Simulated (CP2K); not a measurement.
# Core excitations of 2-mercaptopyrimidine

Wanted: line positions and strengths at the C K edge of 2-mercaptopyrimidine.

Method: linear-response TDDFT with core-valence separation, all-electron GAPW, in CP2K 2026.2.

Most raw output is cut from this account.

### Step 1. Starting point

Bond lengths: S1–C2 1.766 Å, C2–N3 1.343 Å, N3–C4 1.345 Å, C4–C5 1.375 Å, C5–C6 1.375 Å, C2–N7 1.344 Å, C6–N7 1.346 Å, S1–H8 1.338 Å, C4–H9 1.086 Å, C5–H10 1.081 Å, C6–H11 1.086 Å. Angles: S1–C2–N3 118.0°, S1–C2–N7 116.8°, N3–C2–N7 125.3°, C2–S1–H8 93.5°, C2–N3–C4 116.1°, N3–C4–C5 123.5°, N3–C4–H9 115.3°, C5–C4–H9 121.2°, C4–C5–C6 115.5°, C4–C5–H10 122.2°, C6–C5–H10 122.3°, C5–C6–N7 123.6°, C5–C6–H11 121.1°, N7–C6–H11 115.3°.

### Step 2. Geometry

The start structure is a rough guess, built from the bonding pattern.

File run.inp:

```
&GLOBAL
  PROJECT mol
  RUN_TYPE GEO_OPT
  PRINT_LEVEL LOW
  PREFERRED_DIAG_LIBRARY SCALAPACK
&END GLOBAL
&MOTION
  &GEO_OPT
    OPTIMIZER BFGS
    MAX_ITER 60
    MAX_FORCE 6.0E-4
    MAX_DR 6.0E-3
    RMS_DR 3.0E-3
  &END GEO_OPT
&END MOTION
&FORCE_EVAL
  &DFT
    BASIS_SET_FILE_NAME BASIS_MOLOPT_UZH
    POTENTIAL_FILE_NAME POTENTIAL_UZH
    CHARGE 0
    &MGRID
      CUTOFF 320
      REL_CUTOFF 40
    &END MGRID
    &SCF
      EPS_SCF 1.0E-6
      MAX_SCF 60
    &END SCF
    &XC
      &XC_FUNCTIONAL PBE
      &END XC_FUNCTIONAL
    &END XC
  &END DFT
  &SUBSYS
    &CELL
      ABC 13 13 13
      PERIODIC XYZ
    &END CELL
    &TOPOLOGY
      &CENTER_COORDINATES
      &END CENTER_COORDINATES
    &END TOPOLOGY
    &COORD
      S     2.878400   -0.514800   -0.341500
      C     1.136500   -0.281200   -0.164900
      N     0.326700   -1.293400   -0.515300
      C    -0.992400   -1.076000   -0.365900
      C    -1.518200    0.099900    0.113900
      C    -0.600000    1.068800    0.442200
      N     0.730200    0.907400    0.313900
      H     3.170800    0.707900    0.115700
      H    -1.634100   -1.904000   -0.653500
      H    -2.582500    0.252100    0.225500
      H    -0.915400    2.033300    0.830000
    &END COORD
    &KIND S
      BASIS_SET TZV2P-MOLOPT-PBE-GTH-q6
      POTENTIAL GTH-PBE-q6
    &END KIND
    &KIND C
      BASIS_SET TZV2P-MOLOPT-PBE-GTH-q4
      POTENTIAL GTH-PBE-q4
    &END KIND
    &KIND N
      BASIS_SET TZV2P-MOLOPT-PBE-GTH-q5
      POTENTIAL GTH-PBE-q5
    &END KIND
    &KIND H
      BASIS_SET TZV2P-MOLOPT-PBE-GTH-q1
      POTENTIAL GTH-PBE-q1
    &END KIND
  &END SUBSYS
&END FORCE_EVAL
```

Started as:

```bash
OMP_NUM_THREADS=2 cp2k.psmp -i run.inp -o run.out
```

It took 4.4 min on 2 threads of Arm Neoverse V2, shared host; peak memory 1.2 GiB.

The optimisation converged. Bond lengths (Å): S1–C2 1.762, C2–N3 1.349, C2–N7 1.350, N3–C4 1.342, C4–C5 1.396, C5–C6 1.396, C6–N7 1.342, S–H 1.351, C–H 1.088 to 1.093.

### Step 3. C K edge, PBEh(45%), aug-cc-pVDZ

One atom of each bonding pattern is excited: C2 (bonded to 2 N and S), C4 (bonded to C, N and H) and C5 (bonded to 2 C and H). In this conformer some atoms with the same bonds differ in their surroundings; their lines aren't computed.

File run.inp:

```
&GLOBAL
  PROJECT mol
  RUN_TYPE ENERGY
  PRINT_LEVEL LOW
  PREFERRED_DIAG_LIBRARY SCALAPACK
&END GLOBAL
&FORCE_EVAL
  &DFT
    BASIS_SET_FILE_NAME EMSL_BASIS_SETS
    POTENTIAL_FILE_NAME POTENTIAL
    AUTO_BASIS RI_XAS MEDIUM
    CHARGE 0
    &MGRID
      CUTOFF 300
      REL_CUTOFF 50
      NGRIDS 5
    &END MGRID
    &QS
      METHOD GAPW
    &END QS
    &POISSON
      PERIODIC NONE
      PSOLVER WAVELET
    &END POISSON
    &SCF
      SCF_GUESS ATOMIC
      EPS_SCF 1.0E-07
      MAX_SCF 60
    &END SCF
    &XC
      &XC_FUNCTIONAL
        &HYB_GGA_XC_PBEH
          _BETA 0.45
        &END HYB_GGA_XC_PBEH
      &END XC_FUNCTIONAL
      &HF
        FRACTION 0.45
        &MEMORY
          MAX_MEMORY 4800
        &END MEMORY
      &END HF
    &END XC
    &XAS_TDP
      &DONOR_STATES
        DEFINE_EXCITED BY_INDEX
        ATOM_LIST 2 4 5
        STATE_TYPES 1s 1s 1s
        N_SEARCH 11
        LOCALIZE
      &END DONOR_STATES
      TAMM_DANCOFF T
      N_EXCITED 30
      GRID C 150 200
      &KERNEL
        RI_REGION 3
        &XC_FUNCTIONAL
          &HYB_GGA_XC_PBEH
            _BETA 0.45
          &END HYB_GGA_XC_PBEH
        &END XC_FUNCTIONAL
        &EXACT_EXCHANGE
          FRACTION 0.45
        &END EXACT_EXCHANGE
      &END KERNEL
    &END XAS_TDP
    &LOCALIZE
    &END LOCALIZE
  &END DFT
  &SUBSYS
    &CELL
      ABC 14 14 14
      PERIODIC NONE
    &END CELL
    &TOPOLOGY
      &CENTER_COORDINATES
      &END CENTER_COORDINATES
    &END TOPOLOGY
    &COORD
      S     2.853385   -0.515882   -0.359146
      C     1.124741   -0.241313   -0.155383
      N     0.353799   -1.279592   -0.537815
      C    -0.967822   -1.096734   -0.396189
      C    -1.515751    0.083156    0.109891
      C    -0.611962    1.082713    0.473114
      N     0.717259    0.941991    0.350015
      H     3.192719    0.701739    0.119091
      H    -1.602956   -1.931774   -0.701747
      H    -2.589892    0.218061    0.217905
      H    -0.953518    2.037635    0.880263
    &END COORD
    &KIND S
      BASIS_SET aug-cc-pVDZ
      POTENTIAL ALL
    &END KIND
    &KIND C
      BASIS_SET aug-cc-pVDZ
      POTENTIAL ALL
    &END KIND
    &KIND N
      BASIS_SET aug-cc-pVDZ
      POTENTIAL ALL
    &END KIND
    &KIND H
      BASIS_SET aug-cc-pVDZ
      POTENTIAL ALL
    &END KIND
  &END SUBSYS
&END FORCE_EVAL
```

It took 95 s on 2 threads; peak memory 2.4 GiB.

201 basis functions. The leading line of an atom is its first one with 35 % of the strongest within 2.5 eV of its lowest line over the strength cut. The first lines with a strength over 0.0015, states within 0.01 eV together:

| atom | energy (eV) | states | strength, one atom |
| --- | --- | --- | --- |
| C2 (bonded to 2 N and S) | 282.96 | 1 | 0.0653 |
|  | 286.14 | 1 | 0.0361 |
|  | 288.39 | 1 | 0.0022 |
|  | 288.55 | 1 | 0.0017 |
|  | 289.57 | 1 | 0.0050 |
|  | 289.70 | 1 | 0.0044 |
|  | 290.08 | 1 | 0.0038 |
| C4 (bonded to C, N and H) | 281.50 | 1 | 0.0594 |
|  | 285.72 | 1 | 0.0124 |
|  | 286.77 | 1 | 0.0032 |
|  | 287.37 | 1 | 0.0015 |
|  | 287.41 | 1 | 0.0034 |
|  | 287.68 | 1 | 0.0031 |
|  | 288.38 | 1 | 0.0075 |
| C5 (bonded to 2 C and H) | 281.57 | 1 | 0.0482 |
|  | 284.39 | 1 | 0.0119 |
|  | 285.76 | 1 | 0.0036 |
|  | 286.08 | 1 | 0.0055 |
|  | 287.18 | 1 | 0.0070 |
|  | 287.29 | 1 | 0.0067 |
|  | 288.58 | 1 | 0.0046 |

On this uncorrected scale the thresholds (GW2X ionisation energy less its shift, from the run below) lie at C2 289.1, C4 287.9 and C5 286.7 eV; lines above them are discretised continuum.

Broadened with Gaussians of full width 0.5 eV, alike atoms added (oscillator strength per eV; rows of zeros left out):

| E (eV) | sum | C2 | C4 | C5 |
| --- | --- | --- | --- | --- |
| 281.00 | 0.010 | 0.000 | 0.007 | 0.003 |
| 281.25 | 0.086 | 0.000 | 0.056 | 0.030 |
| 281.50 | 0.198 | 0.000 | 0.112 | 0.086 |
| 281.75 | 0.118 | 0.000 | 0.056 | 0.062 |
| 282.00 | 0.018 | 0.000 | 0.007 | 0.011 |
| 282.25 | 0.001 | 0.000 | 0.000 | 0.001 |
| 282.50 | 0.011 | 0.011 | 0.000 | 0.000 |
| 282.75 | 0.074 | 0.074 | 0.000 | 0.000 |
| 283.00 | 0.121 | 0.121 | 0.000 | 0.000 |
| 283.25 | 0.049 | 0.049 | 0.000 | 0.000 |
| 283.50 | 0.005 | 0.005 | 0.000 | 0.000 |
| 284.00 | 0.005 | 0.000 | 0.001 | 0.004 |
| 284.25 | 0.019 | 0.000 | 0.001 | 0.018 |
| 284.50 | 0.021 | 0.000 | 0.001 | 0.020 |
| 284.75 | 0.006 | 0.000 | 0.000 | 0.005 |
| 285.25 | 0.003 | 0.000 | 0.002 | 0.001 |
| 285.50 | 0.018 | 0.001 | 0.014 | 0.004 |
| 285.75 | 0.046 | 0.013 | 0.023 | 0.011 |
| 286.00 | 0.080 | 0.055 | 0.010 | 0.015 |
| 286.25 | 0.072 | 0.059 | 0.001 | 0.011 |
| 286.50 | 0.023 | 0.016 | 0.003 | 0.005 |
| 286.75 | 0.012 | 0.001 | 0.006 | 0.005 |
| 287.00 | 0.022 | 0.000 | 0.006 | 0.015 |
| 287.25 | 0.036 | 0.001 | 0.009 | 0.025 |
| 287.50 | 0.029 | 0.003 | 0.013 | 0.013 |
| 287.75 | 0.014 | 0.003 | 0.009 | 0.003 |
| 288.00 | 0.011 | 0.003 | 0.006 | 0.002 |
| 288.25 | 0.029 | 0.006 | 0.019 | 0.005 |
| 288.50 | 0.046 | 0.007 | 0.028 | 0.012 |
| 288.75 | 0.030 | 0.003 | 0.015 | 0.012 |
| 289.00 | 0.021 | 0.002 | 0.010 | 0.010 |
| 289.25 | 0.043 | 0.006 | 0.017 | 0.020 |
| 289.50 | 0.053 | 0.016 | 0.014 | 0.023 |
| 289.75 | 0.045 | 0.017 | 0.012 | 0.015 |
| 290.00 | 0.037 | 0.012 | 0.013 | 0.011 |
| 290.25 | 0.025 | 0.009 | 0.008 | 0.009 |
| 290.50 | 0.030 | 0.012 | 0.012 | 0.006 |

### Step 4. GW2X correction, C K edge

Changed: GW2X switched on. The orbitals of the earlier run with this functional and basis are copied in, so most of the SCF is skipped.

run.inp: that of step 3 with these lines changed.

```diff
@@ -25,3 +25,3 @@
     &SCF
-      SCF_GUESS ATOMIC
+      SCF_GUESS RESTART
       EPS_SCF 1.0E-07
@@ -64,2 +64,4 @@
       &END KERNEL
+      &GW2X
+      &END GW2X
     &END XAS_TDP
```

Elapsed: 38 s, on 2 threads; peak memory 2.5 GiB.

The closing ENERGY line (-660.242 Ha) differs from the SCF total energy (-662.156 Ha); it is printed after the GW2X step and isn't used here.

Against PBEh(45%) in aug-cc-pVDZ, the leading lines move by +4.94 eV (C2, to 287.90), +5.83 eV (C4, to 287.33) and +5.69 eV (C5, to 287.26).

| atom | GW2X shift (eV) | core ionisation energy (eV) | leading line (eV) | term value (eV) |
| --- | --- | --- | --- | --- |
| C2 | 4.94 | 294.05 | 287.90 | 6.15 |
| C4 | 5.83 | 293.69 | 287.33 | 6.36 |
| C5 | 5.70 | 292.37 | 287.26 | 5.11 |

### Step 5. Another functional, C K edge

Changed: functional from PBEh(45%) to PBEh(60%).

run.inp: that of step 3 with these lines changed.

```diff
@@ -32,3 +32,3 @@
         &HYB_GGA_XC_PBEH
-          _BETA 0.45
+          _BETA 0.60
         &END HYB_GGA_XC_PBEH
@@ -36,3 +36,3 @@
       &HF
-        FRACTION 0.45
+        FRACTION 0.6
         &MEMORY
@@ -57,3 +57,3 @@
           &HYB_GGA_XC_PBEH
-            _BETA 0.45
+            _BETA 0.60
           &END HYB_GGA_XC_PBEH
@@ -61,3 +61,3 @@
         &EXACT_EXCHANGE
-          FRACTION 0.45
+          FRACTION 0.6
         &END EXACT_EXCHANGE
```

Run time: 95 s. Hardware: 2 threads; peak memory 2.5 GiB; 2.7 min of CPU time.

Against PBEh(45%) in aug-cc-pVDZ, the leading lines move by +3.78 eV (C2, to 286.74), +3.86 eV (C4, to 285.36) and +4.12 eV (C5, to 285.69); the strength of C2's goes from 0.0653 to 0.0747. The next line of C2 over the strength cut lies 3.70 eV higher, against 3.18.

### Step 6. GW2X on another functional, C K edge

Changed: functional from PBEh(45%) to PBEh(60%) and GW2X switched on. The orbitals of the earlier run with this functional and basis are copied in, so most of the SCF is skipped.

run.inp: that of step 3 with these lines changed.

```diff
@@ -25,3 +25,3 @@
     &SCF
-      SCF_GUESS ATOMIC
+      SCF_GUESS RESTART
       EPS_SCF 1.0E-07
@@ -32,3 +32,3 @@
         &HYB_GGA_XC_PBEH
-          _BETA 0.45
+          _BETA 0.60
         &END HYB_GGA_XC_PBEH
@@ -36,3 +36,3 @@
       &HF
-        FRACTION 0.45
+        FRACTION 0.6
         &MEMORY
@@ -57,3 +57,3 @@
           &HYB_GGA_XC_PBEH
-            _BETA 0.45
+            _BETA 0.60
           &END HYB_GGA_XC_PBEH
@@ -61,5 +61,7 @@
         &EXACT_EXCHANGE
-          FRACTION 0.45
+          FRACTION 0.6
         &END EXACT_EXCHANGE
       &END KERNEL
+      &GW2X
+      &END GW2X
     &END XAS_TDP
```

Elapsed: 42 s, on 2 threads; peak memory 2.5 GiB; 72 s of CPU time.

The closing ENERGY line (-660.250 Ha) differs from the SCF total energy (-662.189 Ha); it is printed after the GW2X step and isn't used here.

Against PBEh(45%) in aug-cc-pVDZ, the leading lines move by +3.36 eV (C2, to 286.32), +4.29 eV (C4, to 285.79) and +4.40 eV (C5, to 285.97). The next line of C2 over the strength cut lies 3.70 eV higher, against 3.18.

| atom | GW2X shift (eV) | core ionisation energy (eV) | leading line (eV) | term value (eV) |
| --- | --- | --- | --- | --- |
| C2 | -0.42 | 294.34 | 286.32 | 8.02 |
| C4 | 0.43 | 293.91 | 285.79 | 8.12 |
| C5 | 0.28 | 292.48 | 285.97 | 6.51 |

### Step 7. Another basis, C K edge

Changed: basis from aug-cc-pVDZ to pc-2.

run.inp: that of step 3 with these lines changed.

```diff
@@ -91,3 +91,3 @@
     &KIND S
-      BASIS_SET aug-cc-pVDZ
+      BASIS_SET pc-2
       POTENTIAL ALL
@@ -95,3 +95,3 @@
     &KIND C
-      BASIS_SET aug-cc-pVDZ
+      BASIS_SET pc-2
       POTENTIAL ALL
@@ -99,3 +99,3 @@
     &KIND N
-      BASIS_SET aug-cc-pVDZ
+      BASIS_SET pc-2
       POTENTIAL ALL
@@ -103,3 +103,3 @@
     &KIND H
-      BASIS_SET aug-cc-pVDZ
+      BASIS_SET pc-2
       POTENTIAL ALL
```

Elapsed: 2.2 min, on 2 threads; peak memory 3.9 GiB.

Against PBEh(45%) in aug-cc-pVDZ, the leading lines move by -0.23 eV (C2, to 282.73), -0.29 eV (C4, to 281.21) and -0.31 eV (C5, to 281.26); the strength of C2's goes from 0.0653 to 0.0684.

| atom | energy (eV) | states | strength, one atom |
| --- | --- | --- | --- |
| C2 (bonded to 2 N and S) | 282.73 | 1 | 0.0684 |
|  | 285.89 | 1 | 0.0364 |
|  | 287.83 | 1 | 0.0064 |
|  | 289.11 | 1 | 0.0039 |
| C4 (bonded to C, N and H) | 281.21 | 1 | 0.0626 |
|  | 285.72 | 1 | 0.0186 |
|  | 287.85 | 1 | 0.0063 |
|  | 288.27 | 1 | 0.0080 |
| C5 (bonded to 2 C and H) | 281.26 | 1 | 0.0505 |
|  | 284.36 | 1 | 0.0172 |
|  | 286.16 | 1 | 0.0015 |
|  | 286.88 | 1 | 0.0146 |

### Step 8. Full TDDFT, C K edge

Changed: the Tamm–Dancoff approximation dropped. The orbitals of the earlier run with this functional and basis are copied in, so most of the SCF is skipped.

run.inp: that of step 3 with these lines changed.

```diff
@@ -25,3 +25,3 @@
     &SCF
-      SCF_GUESS ATOMIC
+      SCF_GUESS RESTART
       EPS_SCF 1.0E-07
@@ -50,3 +50,3 @@
       &END DONOR_STATES
-      TAMM_DANCOFF T
+      TAMM_DANCOFF F
       N_EXCITED 30
```

Elapsed: 36 s, on 2 threads; peak memory 2.4 GiB; 63 s of CPU time.

Against PBEh(45%) in aug-cc-pVDZ, the leading lines stay where they were.

### Step 9. Another input, C K edge

In this try the input is made faulty on purpose, to show what that does.

run.inp: that of step 3 with these lines changed.

```diff
@@ -25,3 +25,3 @@
     &SCF
-      SCF_GUESS ATOMIC
+      SCF_GUESS RESTART
       EPS_SCF 1.0E-07
@@ -60,5 +60,2 @@
         &END XC_FUNCTIONAL
-        &EXACT_EXCHANGE
-          FRACTION 0.45
-        &END EXACT_EXCHANGE
       &END KERNEL
```

Elapsed: 36 s, on 2 threads; peak memory 2.4 GiB.

The input has a fault: exact exchange is left out of the kernel though the ground state has it. Against PBEh(45%) in aug-cc-pVDZ, the leading lines move by +6.13 eV (C2, to 289.09), +5.70 eV (C4, to 287.20) and +4.92 eV (C5, to 286.49); the strength of C2's goes from 0.0653 to 0.0235, so the two may not be the same state. The next line of C2 over the strength cut lies 1.45 eV higher, against 3.18.

Exact exchange in the kernel carries most of the electron–hole attraction. Without it the lines fall back towards bare orbital-energy differences, higher up and mixed.

| atom | energy (eV) | states | strength, one atom |
| --- | --- | --- | --- |
| C2 (bonded to 2 N and S) | 289.09 | 1 | 0.0235 |
|  | 290.54 | 1 | 0.0039 |
|  | 292.74 | 1 | 0.0022 |
|  | 293.43 | 1 | 0.0095 |
| C4 (bonded to C, N and H) | 287.20 | 1 | 0.0123 |
|  | 287.61 | 1 | 0.0085 |
|  | 290.65 | 1 | 0.0029 |
|  | 291.60 | 1 | 0.0016 |
| C5 (bonded to 2 C and H) | 286.49 | 1 | 0.0134 |
|  | 289.42 | 2 | 0.0038 |
|  | 289.68 | 1 | 0.0025 |
|  | 290.28 | 1 | 0.0016 |

### Step 10. The C K edge level by level

| level | exact exchange (%) | C2 (eV) | C4 (eV) | C5 (eV) |
| --- | --- | --- | --- | --- |
| PBEh(45%) | 45 | 282.96 | 281.50 | 281.57 |
| PBEh(60%) | 60 | 286.74 | 285.36 | 285.69 |
| PBEh(45%) + GW2X | 45 | 287.90 | 287.33 | 287.26 |
| PBEh(60%) + GW2X | 60 | 286.32 | 285.79 | 285.97 |

Leading lines.

### Step 11. What came out

| Property | Result |
| --- | --- |
| C 1s ionisation energy, PBEh(45%) + GW2X | C2 294.05, C4 293.69 and C5 292.37 eV |
| C K edge, leading lines, PBEh(45%) + GW2X | C2 287.90 eV, C4 287.33 eV and C5 287.26 eV |

**Reading.** With GW2X the ionisation energy of C2 follows the functional less (294.05 and 294.34 eV) than the term value does (6.15 and 8.02 eV). At the C K edge the leading line of C2 moves from 283.0 eV (PBEh(45%)) to 286.7 eV (PBEh(60%)); with GW2X it lies at 287.9 eV (PBEh(45%)) and 286.3 eV (PBEh(60%)). At PBEh(45%) + GW2X the leading lines run from C5 (bonded to 2 C and H) to C2 (bonded to 2 N and S) over 0.64 eV. Lines are vertical, at one geometry, with no vibrational structure. GW2X ionisation energies and lines can be off by 1 to 2 eV either way, and a good line position may hide errors that cancel. Atoms with the same bonds but other surroundings in this conformer are left out. These values hold no scalar relativity, about 0.1 eV for C 1s. Rydberg lines, and the discretised continuum above threshold, depend on the basis and the box.

[Logs are printed without paths, hosts, clocks, repeated set-up lines and the standing remarks that a program may print on its own settings, such as how far it seeks lower states.]

[Hosts, paths, dates, database ids (printed as entryN), source tags and the programs' standing remarks are cut or masked in the printed files.]
